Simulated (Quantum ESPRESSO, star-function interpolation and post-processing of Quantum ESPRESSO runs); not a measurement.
# Conduction-band non-parabolicity and the electron mass well above the band edge in zinc-blende GaN, from Kane's model

In heavily n-doped cubic GaN the electrons fill the conduction band to well above its edge. Their mass there, not the mass at the edge, sets the conductivity and the plasma frequency. Kane's model promises this mass from two numbers, the direct gap and the band-edge mass. The first attempt below contains an error in the mass at finite energy; a check exposes it, and it is corrected before anything is compared.

## From two coupled levels to a bent band

Take $\mathbf k$ along $z$. The s-like conduction state at Γ then couples through $\mathbf k\cdot\mathbf p$ to one p-like valence state only, with matrix element $Pk$, where $P=(\hbar/m_0)|\langle S|p_z|Z\rangle|$. All other bands and the spin-orbit splitting are dropped. With energies counted from the conduction edge,

$$
\begin{vmatrix} \hbar^2k^2/2m_0-E & Pk\\ Pk & -E_g+\hbar^2k^2/2m_0-E\end{vmatrix}=0 .
$$

Writing $E'=E-\hbar^2k^2/2m_0$ gives

$$E'(E'+E_g)=P^2k^2 .$$

The conduction branch, expanded in $k$, is

$$E'=-\frac{E_g}{2}+\sqrt{\frac{E_g^2}{4}+P^2k^2}=\frac{P^2k^2}{E_g}-\frac{P^4k^4}{E_g^3}+\frac{2P^6k^6}{E_g^5}-\dots$$

The terms in $k^2$, with the free-electron term restored, define the edge mass $m^*$:

$$\frac{\hbar^2}{2m^*}=\frac{\hbar^2}{2m_0}+\frac{P^2}{E_g},\qquad \frac{m_0}{m^*}=1+\frac{E_P}{E_g},\qquad E_P=\frac{2m_0P^2}{\hbar^2}.$$

Let $\gamma=\hbar^2k^2/2m^*$. The first relation says that $P^2k^2/E_g=(1-m^*/m_0)\gamma$. Only this part of the dispersion enters the $k^4$ term, because the free-electron term does not bend. Hence

$$E=\gamma-\alpha\gamma^2+\dots,\qquad \alpha=\frac{(1-m^*/m_0)^2}{E_g}.$$

For use at finite energy the series is replaced by the closed form

$$E(1+\alpha E)=\frac{\hbar^2k^2}{2m^*},$$

which agrees with it through order $k^4$. Beyond that order it is a further approximation.

| quantity | symbol | value | unit | origin |
| --- | --- | --- | --- | --- |
| direct gap at Γ | $E_g$ | 1.732 | eV | computed [1] |
| electron mass at the band edge | $m^*$ | 0.157 | m₀ | computed [1] |
| energy above the band edge (the Fermi level of the full bands at an electron density of 3×10²⁰ cm⁻³ and 300 K) | $E$ | 0.702 | eV | computed [2] |

[1] Computed: Quantum ESPRESSO 7.5, DFT PBEsol, scalar-relativistic, plane waves, GBRV ultrasoft pseudopotentials.

[2] Computed: star-function interpolation and post-processing of Quantum ESPRESSO runs, DFT PBEsol, scalar-relativistic, plane waves, GBRV ultrasoft pseudopotentials.

Constants: $\hbar^2/2m_0$ = 3.81 eV Å²; $e$ = 1.6022×10⁻¹⁹ C; $m_0$ = 9.1094×10⁻³¹ kg.

## The first attempt

The Kane energy implied by the gap and the mass is

$$E_P=\left(\frac{1}{0.157}-1\right)\times1.732\ \text{eV}=9.30\ \text{eV}.$$

The crudest estimate of the bending ignores the free-electron term:

$$\alpha_0=\frac{1}{E_g}=\frac{1}{1.732\ \text{eV}}=0.577\ \text{eV}^{-1}.$$

With that term treated properly,

$$\alpha=\frac{(1-0.157)^2}{1.732\ \text{eV}}=0.410\ \text{eV}^{-1}.$$

At the chosen energy $\alpha E=0.410\times0.702=0.2878$, which is no longer a small correction. The wave number follows from the closed form:

$$k=\sqrt{\frac{E(1+\alpha E)\,m^*/m_0}{\hbar^2/2m_0}}=\sqrt{\frac{0.9040\times0.157}{3.81}}\ \text{Å}^{-1}=0.193\ \text{Å}^{-1}.$$

For the mass, a parabolic band has $m=\hbar^2k^2/2E$. Applying this to the bent band gives $m(E)=m^*(1+\alpha E)$, so

$$m(E)=0.157\times1.288\,m_0=0.202\,m_0 .$$

## A check at high energy

If this mass governs the motion, $\hbar k/m(E)$ must be the slope of the band, $v=dE/\hbar\,dk$. At large $k$ the closed form becomes $\alpha E^2\approx\hbar^2k^2/2m^*$, a straight line with slope

$$v_\infty=\frac{1}{\sqrt{2\alpha m^*}} .$$

Here $2\alpha m^*=0.1287\,m_0/\text{eV}$, and dividing by $e$ converts eV⁻¹ to J⁻¹:

$$v_\infty=\left(\frac{1.173\times10^{-31}}{1.6022\times10^{-19}}\right)^{-1/2}\text{m/s}=1.17\times10^{6}\ \text{m/s}.$$

The mass just found gives instead

$$\frac{\hbar k}{m^*(1+\alpha E)}=\sqrt{\frac{2E}{m^*(1+\alpha E)}}\;\longrightarrow\;\sqrt{\frac{2}{\alpha m^*}}=2v_\infty .$$

A factor of two is missing.

## The fault and its repair

The ratio $\hbar^2k^2/2E$ compares energy with momentum. It equals $\hbar k/v$ only in a parabolic band. Conductivity, plasma frequency and cyclotron frequency depend on the velocity, which requires differentiating the closed form:

$$(1+2\alpha E)\frac{dE}{dk}=\frac{\hbar^2k}{m^*},\qquad m(E)=\frac{\hbar k}{v}=m^*(1+2\alpha E).$$

This mass gives the correct limit $v_\infty$. The corrected value is

$$m(E)=0.157\times(1+2\times0.410\times0.702)\,m_0=0.157\times1.576\,m_0=0.247\,m_0 .$$

The wave number did not use the faulty mass and stands.

The density of states, $g=k^2/(\pi^2\,dE/dk)=k\,m(E)/\pi^2\hbar^2$, can now be compared with its parabolic value $g_0$ at the same energy:

$$\frac{g}{g_0}=\sqrt{1+\alpha E}\,(1+2\alpha E)=1.135\times1.576=1.79 .$$

## Against the full bands

| quantity | this estimate | held against | unit | estimate less reference |
| --- | --- | --- | --- | --- |
| non-parabolicity, Kane | 0.410 | 0.61 (a) | 1/eV | −0.200 (−33 %) |
| non-parabolicity, 1/E_g | 0.577 | 0.61 (a) | 1/eV | −0.033 (−5.4 %) |
| mass at the Fermi level | 0.247 | 0.314 (b) | m₀ | −0.0670 (−21 %) |

(a) Full calculation, as in [1].

(b) Full calculation, as in [2].

Both references are computed at the PBEsol level, like the inputs, so the comparison tests Kane's model and not the functional. The reference mass is the conductivity mass $ne^2\tau/\sigma$ from full-band transport at a constant relaxation time, at the electron density given above. The reference for $\alpha$ comes from the band at two small distances from Γ, averaged over directions. It runs some per cent low, so the true shortfall of the model is slightly larger than the 33 % shown.

The likely cause is the neglected higher conduction bands. They push the conduction band down as $k$ grows. For the same edge mass, the coupling $P^2$ to the valence band must then be larger than the two-level model infers, and the bending grows with it. This also suggests how the crudest estimate can come so close: it leaves out both the free-electron term, which lowers $\alpha$, and the higher bands, which raise it, and the two omissions offset each other. The argument gives the sign of the correction, not its size.

The mass at the Fermi level is 21 % too low. Since $\partial m(E)/\partial\alpha=2m^*E$, about $0.2\,m_0$ eV, the shortfall in $\alpha$ accounts for roughly $0.04\,m_0$ of the missing $0.067\,m_0$. Two further points bear on the rest:

- The comparison is made at equal energy. A less bent band needs a higher Fermi level to hold the same density, so a comparison at equal density would narrow the miss.
- The reference interpolates bands from an 18 × 18 × 18 mesh, whose spacing, roughly 0.1 Å⁻¹, is comparable with $k$ itself. Its own error may therefore matter, with unknown sign.

The closed form is not to blame for the low mass. Its $k^6$ term is $2(1-m^*/m_0)^4\gamma^3/E_g^2$, whereas the two-level equation has the third power of the bracket and so bends less.

Kane's model thus makes the electrons about 1.6 times as heavy at 0.702 eV as at the edge; the full bands make them twice as heavy. In the real crystal $\alpha$ should be smaller, roughly in the ratio of the computed to the true gap, because a semilocal gap is too small. The edge mass should be larger for the same reason, so the two changes act on $m(E)$ in opposite directions.

## Where the formula holds

- **Energy and doping:** The expansion needs $\alpha E\ll1$. At light doping and room temperature $\alpha k_BT$ is about 0.01, and a parabolic band suffices. At the density treated here the model gives the trend, but full bands are needed for the mass. Higher still, anisotropy and other valleys enter, and the saturation at $v_\infty$ belongs to the closed form, not to the crystal.
- **Temperature:** Identifying $m(E)$ at the Fermi level with the conductivity mass requires $k_BT\ll E$. Otherwise an average over the occupied energies takes its place.
- **Size:** In wells and dots the confinement energy counts towards $E$, and the structure must be many lattice constants wide. Thinner layers need an atomistic calculation.
- **Coupling:** GaN is polar, and lattice vibrations add to the mass of slow electrons. A polaron treatment takes over where that dressing matters, and very heavy doping also shifts the gap itself.

Wall times in the study that this comes from, which may hold more runs than are used here (Quantum ESPRESSO's pw.x, PBEsol, GaN, 2 atoms, cutoff 45 Ry), all on 8 MPI ranks of Arm Neoverse N1, shared host:

| run | k-mesh | dense mesh | wall time |
| --- | --- | --- | --- |
| cell relaxation | 10×10×10 | – | 10 s |
| SCF | 10×10×10 | – | 4.1 s |
| states at fixed density | 18×18×18 | 18×18×18 | 7.2 s |
| bands at fixed density | – | – | 3.8 s |

Each time is that of one step. Some steps read the files of earlier runs, which need not all be listed here.
